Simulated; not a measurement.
Records of electronic-structure calculations.

## Phonon-limited resistivity of Nb(110) film of 2 layers

The cell holds 2 atoms: 2 Nb. Cell: a = 2.638 Å, b = 2.638 Å, c = 28.467 Å, α = 90.0°, β = 90.0°, γ = 74.9°. It derives from Nb. Vacuum lies along c.

```xyz
2
Lattice="1.6047 2.0932 0.0000 -1.6047 2.0932 0.0000 0.0000 0.0000 28.4669" Properties=species:S:1:pos:R:3
Nb    0.0000    0.0000    5.5052
Nb    0.0000    2.0932    7.8282
```

- method: DFT LDA, scalar-relativistic, plane waves, PAW
- program: unnamed code
- settings of one run: cutoff 420 eV, 12×12×1 k-mesh, Methfessel-Paxton occupations, smearing width 0.2 eV, 16×16×1 scattering mesh, 4×4×1 q-mesh
- cost: 8 runs, 9.8 min in all on 4 threads of Arm Neoverse V2, shared host (the runs of this entry)
- notes: In doubt: the program doubts the meshes or the phonons of the coupling sums (in some of the runs), which bears on λ, Tc and transport values. Values taken over the cell’s volume include its vacuum. The program’s warnings: eigensolver not converged, symmetry narrowed by fft grid and vibrations at or below zero. The structure is a hand-built model. By the run’s own test, which takes the component that moves most, the resistivity at 300 K moves by 8 % between its two finest scattering meshes, so it is not converged. In the run quoted no mode is imaginary at the wavevectors of the 4×4×1 mesh; wavevectors off that mesh are interpolated. In the plain interpolation 0.83 % of the modes are imaginary. Only scattering by harmonic phonons counts; impurities, grain boundaries and thermal expansion are left out. The structure was built by hand as an ordered model, and its stability against other phases was not tested.
- run: LDA, q 4×4×1, k 12×12×1, scattering 16×16×1
- coupling constant λ: 0.510
- log mean phonon energy ħω_log: 18.2 meV
- states at the Fermi level: 0.925 states/eV/spin/cell
- sheet resistance at 300 K: 120 Ω per square
- change between its two finest scattering meshes: λ 16 %, resistivity at 300 K 8 %
- time of that run: 5.7 min

On the last rung that gave a resistivity at the base settings (q 4×4×1, k 12×12×1, scattering 16×16×1), Nb(110) film of 2 layers has λ = 0.51 and a phonon-limited sheet resistance of 120 Ω per square at 300 K.

[Logs are printed without paths, hosts, clocks, repeated set-up lines and the standing remarks that a program may print on its own settings, such as how far it seeks lower states.]

[Hosts, paths, dates, database ids (printed as entryN), source tags and the programs' standing remarks are cut or masked in the printed files.]
